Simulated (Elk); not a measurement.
**Fe with and without a Hubbard term**

Aim: see how the moments of Fe follow the form and size of the Hubbard term.

Program: Elk 11.2.3 (patched build). Level of theory: PBEsol; all-electron APW+lo, Dirac cores, scalar-relativistic bands with second-variational spin-orbit coupling. Results are calculated unless marked as measured.

The database entry behind the starting cell differs from later determinations by our own check (an axis about 0.7 % long against later determinations), so it need not match the best structure at ambient conditions.

## Step 1: The starting structure

It takes space group Im-3m (No. 229, cubic). The conventional cell has a = 2.886 Å, b = 2.886 Å, c = 2.886 Å, α = 90.00°, β = 90.00°, γ = 90.00°. Nearest to Fe lie 8 Fe at 2.50 Å.

## Step 2: No U

The run without a Hubbard term is the reference.

The last three numbers of an atom's line are a seed field in its sphere. It points against the wanted moment and shrinks by the factor reducebf each loop.

Input file elk.in:

```
tasks
  0
  15

xctype
  22

rgkmax
  7.0

nempty
  12

swidth
  0.003

reducebf
  0.5

epsengy
  1e-05

maxscl
  100

lmaxi
  3

spinorb
  .true.

cmagz
  .true.

spinpol
  .true.

sppath
  './'

avec
  -2.72687479783 2.72687479783 2.72687479783
  2.72687479783 -2.72687479783 2.72687479783
  2.72687479783 2.72687479783 -2.72687479783

atoms
  1
  'Fe.in'
  1
  0.0000000000 0.0000000000 0.0000000000   0.000000 0.000000 -0.140000

ngridk
  12 12 12
```

Launch:

```sh
$ OMP_NUM_THREADS=2 elk
```

Numbers of over 12 decimals in the logs are rounded to 6 here.

The program printed:

```text
Warning(chksvso): spin-orbit splittings by the second variation are low [figures from our tests cut]: local-orbitals by j (lorbdm 7 and 8, zora) mend levels alone

--- INFO.OUT ---
┌─────────────────────────┐
│ Elk code version 11.2.3 │
└─────────────────────────┘

All units are atomic (Hartree, Bohr, etc.)

┌─────────────────────────────────────────────────┐
│ Ground-state run starting from atomic densities │
└─────────────────────────────────────────────────┘

Lattice vectors :
  -2.726874798       2.726874798       2.726874798
   2.726874798      -2.726874798       2.726874798
   2.726874798       2.726874798      -2.726874798

Species : 1 (Fe)
 parameters loaded from : Fe.in
 name : iron
 nuclear charge    :   -26.00000000
 electronic charge :    26.00000000
 atomic mass :    101799.2075
 muffin-tin radius :    2.336542848
 number of radial points in muffin-tin :    993
 inner part over the whole radius :   0.9974870244E-02
 number on inner part of muffin-tin    :    700
 approximate nuclear radius :   0.7160107270E-04
 number of mesh points to nuclear radius :    332
 atomic positions (lattice), magnetic fields (Cartesian) :
  1 :   0.00000000  0.00000000  0.00000000    0.00000000  0.00000000 -0.14000000

Total number of atoms per unit cell :    1
Total muffin-tin volume :    53.43303687
 ratio of muffin-tin to unit cell volume :   0.6588010343

Spin treatment :
 spin-polarised
 spin-orbit coupling
 global magnetic field (Cartesian) :    0.000000000       0.000000000       0.000000000
 collinear magnetisation in z-direction

Number of Bravais lattice symmetries :   48
Number of crystal symmetries         :    8
Crystal has inversion symmetry
Real symmetric eigensolver will be used

k-point grid :     12    12    12
k-point offset :    0.000000000       0.000000000       0.000000000
k-point set is reduced with full crystal symmetry group
Total number of k-points :      242

Muffin-tin radius times maximum |G+k| :    7.000000000
 using average radius
Maximum |G+k| for APW functions       :    2.995879150
Maximum (1/2)|G+k|²                   :    4.487645939
Maximum |G| for potential and density :    12.00000000
Constant for pseudocharge density :    7
 order of it for each species :   14
 order of it for pair densities of each species (exact exchange by exxq0 0: 14) :   10
Radial integration step length :    1

G-vector grid sizes :     20    20    20
Number of G-vectors :     2347

Maximum angular momentum used for
 APW functions            :    8
 outer part of muffin-tin :    6
 inner part of muffin-tin :    3

Number of empty states         :     12
Total number of valence states :     42
Total number of core states    :     10

Third-order local-orbitals added for an l without core states : T
Total number of local-orbitals :     23

Exchange-correlation functional :     22     0     0
 PBEsol, Phys. Rev. Lett. 100, 136406 (2008)
 gradient requirement :    1
 generalised gradient approximation (GGA)

Smearing type :    3
 Fermi-Dirac
Smearing width :   0.3000000000E-02
Effective electronic temperature (K) :    947.3250744

Mixing type :    3
 Broyden mixing, J. Phys. A: Math. Gen. 17, L317 (1984)

Kohn-Sham potential initialised from atomic data

┌──────────────────────────────┐
│ Self-consistent loop started │
└──────────────────────────────┘

┌─────────────────┐
│ Loop number : 1 │
└─────────────────┘

Energies :
 Fermi                       :     0.198419
 sum of occupied eigenvalues :     -738.13401550827
 electron kinetic            :      1286.6303917519
 core electron kinetic       :      1148.1664305033
 Coulomb                     :     -2503.7878599451
 Coulomb potential           :     -1953.8918693056
 nuclear-nuclear             :     -225.54407463171
 electron-nuclear            :     -2611.5572346854
 Hartree                     :      333.31344937202
 Madelung                    :     -1526.8419252923
 xc potential                :     -70.745985135061
 xc effective B-field        :    -0.119873
 external B-field            :      0.000000
 exchange                    :     -53.210961564186
 correlation                 :     -1.372545
 electron entropic           :    -0.82049848082912E-03
 total energy                :     -1271.7417953712
 (external B-field energy excluded from total)

Density of states at Fermi energy :    27.32309554
 (states/Hartree/unit cell)

Estimated indirect band gap :   0.1119274387E-03
 from k-point 6 to k-point 58
Estimated direct band gap   :   0.2485086603E-02
 at k-point 18

Charges :
 core                        :    10.00000000
 valence                     :    16.00000000
 interstitial                :    1.104752885
 muffin-tins (core leakage)
  species : 1 (Fe)
   atom 1                    :    24.89524711     ( -0.2242656389E-06)
 total in muffin-tins        :    24.89524711
 total calculated charge     :    25.99985931
 total charge                :    26.00000000
 error                       :   0.1406861330E-03

Moments :
 interstitial                :  -0.3159245267E-01
 muffin-tins
  species : 1 (Fe)
   atom 1                    :    2.419396066
 total in muffin-tins        :    2.419396066
 total moment                :    2.387803614

[... earlier loops left out ...]

┌──────────────────┐
│ Loop number : 19 │
└──────────────────┘

Energies :
 Fermi                       :     0.289251
 sum of occupied eigenvalues :     -736.20682161738
 electron kinetic            :      1288.6151427299
 core electron kinetic       :      1148.2835621695
 Coulomb                     :     -2505.5108763376
 Coulomb potential           :     -1953.1282336101
 nuclear-nuclear             :     -225.54407463171
 electron-nuclear            :     -2615.7909244585
 Hartree                     :      335.82412275256
 Madelung                    :     -1528.9467595326
 xc potential                :     -71.579468856914
 xc effective B-field        :    -0.114262
 external B-field            :      0.000000
 exchange                    :     -53.365943802698
 correlation                 :     -1.373593
 electron entropic           :    -0.74752316052083E-03
 total energy                :     -1271.6360183269
 (external B-field energy excluded from total)

Density of states at Fermi energy :    25.21824772
 (states/Hartree/unit cell)

Estimated indirect band gap :   0.8458952383E-04
 from k-point 58 to k-point 52
Estimated direct band gap   :   0.1267887790E-02
 at k-point 242

Charges :
 core                        :    10.00000000
 valence                     :    16.00000000
 interstitial                :    1.044376169
 muffin-tins (core leakage)
  species : 1 (Fe)
   atom 1                    :    24.95562383     ( -0.2242657970E-06)
 total in muffin-tins        :    24.95562383
 total calculated charge     :    25.99985748
 total charge                :    26.00000000
 error                       :   0.1425185936E-03

Moments :
 interstitial                :  -0.4430736996E-01
 muffin-tins
  species : 1 (Fe)
   atom 1                    :    2.332905838
 total in muffin-tins        :    2.332905838
 total moment                :    2.288598468

┌──────────────────────────────┐
│ Self-consistent loop stopped │
└──────────────────────────────┘

Wrote STATE.OUT
```

It took 2.3 min on 2 threads of Arm Neoverse V1, shared host; peak memory 0.1 GiB; 4.6 min of CPU time.

This step gave:

```
density of states at the Fermi level : 0.9268 states/eV/cell
moment between the spheres           : -0.04431 μB
magnetization                        : 2.289 μB
final state                          : ferromagnetic
largest moment                       : 2.333 μB
```

After 19 cycles the largest moment stands at 2.33 μB.

Orbital moment <L> in the sphere by atom:

```
atom  x (μB)  y (μB)  z (μB)    size
 Fe1  0.0000  0.0000  0.0480  0.0480
```

## Step 3: U = 4.50 eV, J = 0.90 eV on Fe d (fully localised)

Fully localised double counting pushes orbitals towards full or empty, which suits localised shells.

elk.in, as its differences from that of step 2:

```diff
@@ -37,2 +37,5 @@
 
+tmwrite
+  .true.
+
 sppath
@@ -53 +56,5 @@
   12 12 12
+
+dft+u
+  1 1
+  1 2 0.165372 0.033074
```

Launch:

```sh
$ OMP_NUM_THREADS=2 elk
```

The program printed:

```text
Warning(gndstate): forces or DFT+U at lmaxo under 8 : 6
  [figures from our tests cut]: type lmaxo 8 and lmaxapw 10
Warning(chksvso): spin-orbit splittings by the second variation are low [figures from our tests cut]: local-orbitals by j (lorbdm 7 and 8, zora) mend levels alone

--- INFO.OUT ---
┌─────────────────────────┐
│ Elk code version 11.2.3 │
└─────────────────────────┘

All units are atomic (Hartree, Bohr, etc.)

┌─────────────────────────────────────────────────┐
│ Ground-state run starting from atomic densities │
└─────────────────────────────────────────────────┘

Lattice vectors :
  -2.726874798       2.726874798       2.726874798
   2.726874798      -2.726874798       2.726874798
   2.726874798       2.726874798      -2.726874798

Species : 1 (Fe)
 muffin-tin radius :    2.336542848
 atomic positions (lattice), magnetic fields (Cartesian) :
  1 :   0.00000000  0.00000000  0.00000000    0.00000000  0.00000000 -0.14000000

Total number of atoms per unit cell :    1
Total muffin-tin volume :    53.43303687
 ratio of muffin-tin to unit cell volume :   0.6588010343

Spin treatment :
 spin-polarised
 spin-orbit coupling
 global magnetic field (Cartesian) :    0.000000000       0.000000000       0.000000000
 collinear magnetisation in z-direction

Number of Bravais lattice symmetries :   48
Number of crystal symmetries         :    8
Crystal has inversion symmetry
Real symmetric eigensolver will be used

k-point grid :     12    12    12
k-point offset :    0.000000000       0.000000000       0.000000000
k-point set is reduced with full crystal symmetry group
Total number of k-points :      242

Muffin-tin radius times maximum |G+k| :    7.000000000
 using average radius
Maximum |G+k| for APW functions       :    2.995879150
Maximum (1/2)|G+k|²                   :    4.487645939
Maximum |G| for potential and density :    12.00000000
Constant for pseudocharge density :    7
 order of it for each species :   14
 order of it for pair densities of each species (exact exchange by exxq0 0: 14) :   10
Radial integration step length :    1

G-vector grid sizes :     20    20    20
Number of G-vectors :     2347

Maximum angular momentum used for
 APW functions            :    8
 outer part of muffin-tin :    6

Number of empty states         :     12
Total number of valence states :     42
Total number of core states    :     10

Third-order local-orbitals added for an l without core states : T
Total number of local-orbitals :     23

Exchange-correlation functional :     22     0     0
 PBEsol, Phys. Rev. Lett. 100, 136406 (2008)
 gradient requirement :    1
 generalised gradient approximation (GGA)

DFT+U calculation
 fully localised limit (FLL)
 see Phys. Rev. B 52, R5467 (1995)
 species : 1 (Fe), l = 2, U =   0.16537200, J =   0.03307400

Smearing type :    3
 Fermi-Dirac
Smearing width :   0.3000000000E-02
Effective electronic temperature (K) :    947.3250744

Mixing type :    3
 Broyden mixing, J. Phys. A: Math. Gen. 17, L317 (1984)

Kohn-Sham potential initialised from atomic data

┌──────────────────────────────┐
│ Self-consistent loop started │
└──────────────────────────────┘

[... earlier loops left out ...]

┌──────────────────┐
│ Loop number : 37 │
└──────────────────┘

Energies :
 Fermi                       :     0.302098
 sum of occupied eigenvalues :     -736.11606155728
 electron kinetic            :      1288.5971339583
 core electron kinetic       :      1148.2786832576
 Coulomb                     :     -2505.6460295338
 Coulomb potential           :     -1952.9477676710
 nuclear-nuclear             :     -225.54407463171
 electron-nuclear            :     -2616.2190155650
 Hartree                     :      336.11706066290
 Madelung                    :     -1529.1721456983
 xc potential                :     -71.580240761055
 xc effective B-field        :    -0.185187
 external B-field            :      0.000000
 exchange                    :     -53.423733863297
 correlation                 :     -1.369623
 DFT+U                       :     0.309106
 electron entropic           :    -0.78893791478477E-03
 total energy                :     -1271.5339351110
 (external B-field energy excluded from total)

Density of states at Fermi energy :    26.61648951
 (states/Hartree/unit cell)

Estimated indirect band gap :   0.5333321935E-03
 from k-point 186 to k-point 4
Estimated direct band gap   :   0.6586794288E-02
 at k-point 16

Charges :
 core                        :    10.00000000
 valence                     :    16.00000000
 interstitial                :    1.043830851
 muffin-tins (core leakage)
  species : 1 (Fe)
   atom 1                    :    24.95616915     ( -0.2242661132E-06)
 total in muffin-tins        :    24.95616915
 total calculated charge     :    25.99984594
 total charge                :    26.00000000
 error                       :   0.1540631943E-03

Moments :
 interstitial                :  -0.1050849862
 muffin-tins
  species : 1 (Fe)
   atom 1                    :    2.930118700
 total in muffin-tins        :    2.930118700
 total moment                :    2.825033714

┌──────────────────────────────┐
│ Self-consistent loop stopped │
└──────────────────────────────┘

Warning : forces or DFT+U at lmaxo under 8 : 6

Wrote STATE.OUT
```

It took 5.7 min on 2 threads; peak memory 0.1 GiB.

This step gave:

* density of states at the Fermi level: 0.9781 states/eV/cell
* moment between the spheres: -0.1051 μB
* magnetization: 2.825 μB
* final state: ferromagnetic
* largest moment: 2.930 μB

The largest spin moment is +0.60 μB from that of the first run.

Orbital moment <L> in the sphere by atom:

```
atom  x (μB)  y (μB)  z (μB)   size
 Fe1   0.000   0.000   0.146  0.146
```

FDU.OUT:

```text

   1   2 : species, l
  0.1653720000     : F^(0)
  0.2849452308     : F^(2)
  0.1780907692     : F^(4)
  0.1653720000     : U
  0.3307400000E-01 : J
```

In eV, for the first corrected species: U = 4.50, J = 0.90.

Tensor moments of the density matrix of the first corrected atom (TENSMOM.OUT, the program's normalisation), largest first:

```
k  p  r  magnitude  energy (Ha)
0  0  0      6.081      -0.0435
0  1  1      3.038      -0.0610
4  0  4     0.3826      -9.7e-4
4  1  5     0.3160      -9.4e-4
4  1  4     0.2666      -6.7e-4
4  1  3     0.2337      -5.2e-4
1  1  0     0.1694      -2.5e-4
1  0  1     0.1029      -9.1e-5
3  0  3    0.04543      -1.2e-5
3  1  4    0.03725      -8.0e-6
```

Here k is the rank of the orbital part, p = 1 marks spin, 000 is the shell's charge, 011 its spin, 101 its orbital moment and 110 the spin–orbit term.

## Step 4: U = 4.50 eV on Fe d, Slater integrals from a Yukawa potential (fully localised)

Here the screening length of a Yukawa potential is fitted to the U, and J and the other Slater integrals follow from it.

elk.in, as its differences from that of step 3:

```diff
@@ -58,3 +58,3 @@
 dft+u
-  1 1
-  1 2 0.165372 0.033074
+  1 5
+  1 2 0.165372
```

Launch:

```sh
$ OMP_NUM_THREADS=2 elk
```

The program printed:

```text
Warning(gndstate): forces or DFT+U at lmaxo under 8 : 6
  [figures from our tests cut]: type lmaxo 8 and lmaxapw 10
Warning(chksvso): spin-orbit splittings by the second variation are low [figures from our tests cut]: local-orbitals by j (lorbdm 7 and 8, zora) mend levels alone

--- INFO.OUT ---
┌─────────────────────────┐
│ Elk code version 11.2.3 │
└─────────────────────────┘

All units are atomic (Hartree, Bohr, etc.)

┌─────────────────────────────────────────────────┐
│ Ground-state run starting from atomic densities │
[...]
atom 1                    :    24.95592740     ( -0.2242661346E-06)
 total in muffin-tins        :    24.95592740
 total calculated charge     :    25.99984761
 total charge                :    26.00000000
 error                       :   0.1523891458E-03

Moments :
 interstitial                :  -0.1033416281
 muffin-tins
  species : 1 (Fe)
   atom 1                    :    2.927630609
 total in muffin-tins        :    2.927630609
 total moment                :    2.824288981

┌──────────────────────────────┐
│ Self-consistent loop stopped │
└──────────────────────────────┘

Warning : forces or DFT+U at lmaxo under 8 : 6

Wrote STATE.OUT

[key lines of the parts left out:]
total energy                :     -1271.5363276007
```

Wall time 5.3 min (2 threads); peak memory 0.1 GiB; 10 min of CPU time.

Read from the output:

```yaml
density_of_states_at_the_fermi_level: 0.9705 states/eV/cell
moment_between_the_spheres: -0.1033 μB
magnetization: 2.824 μB
final_state: ferromagnetic
largest_moment: 2.928 μB
```

The largest spin moment is +0.59 μB from that of the first run.

FDU.OUT:

```text

   1   2 : species, l
  0.1653719959     : F^(0)
  0.2871990920     : F^(2)
  0.2239331802     : F^(4)
  0.1653719959     : U
  0.3650944802E-01 : J
   2.063668526     : screening length λ
```

In eV, for the first corrected species: U = 4.50, J = 0.99.

(Continued in part 2 of 2.)

[Logs and program files are shortened in this print: banners, set-up blocks, solver, clock and traceback lines can be left out without a mark of their own.]

[Logs are printed without paths, hosts, clocks, repeated set-up lines and the standing remarks that a program may print on its own settings, such as how far it seeks lower states.]

[Hosts, paths, dates, database ids (printed as entryN), source tags and the programs' standing remarks are cut or masked in the printed files.]

[Where a cell is said to come from a database of computed structures, the database is the Materials Project.]
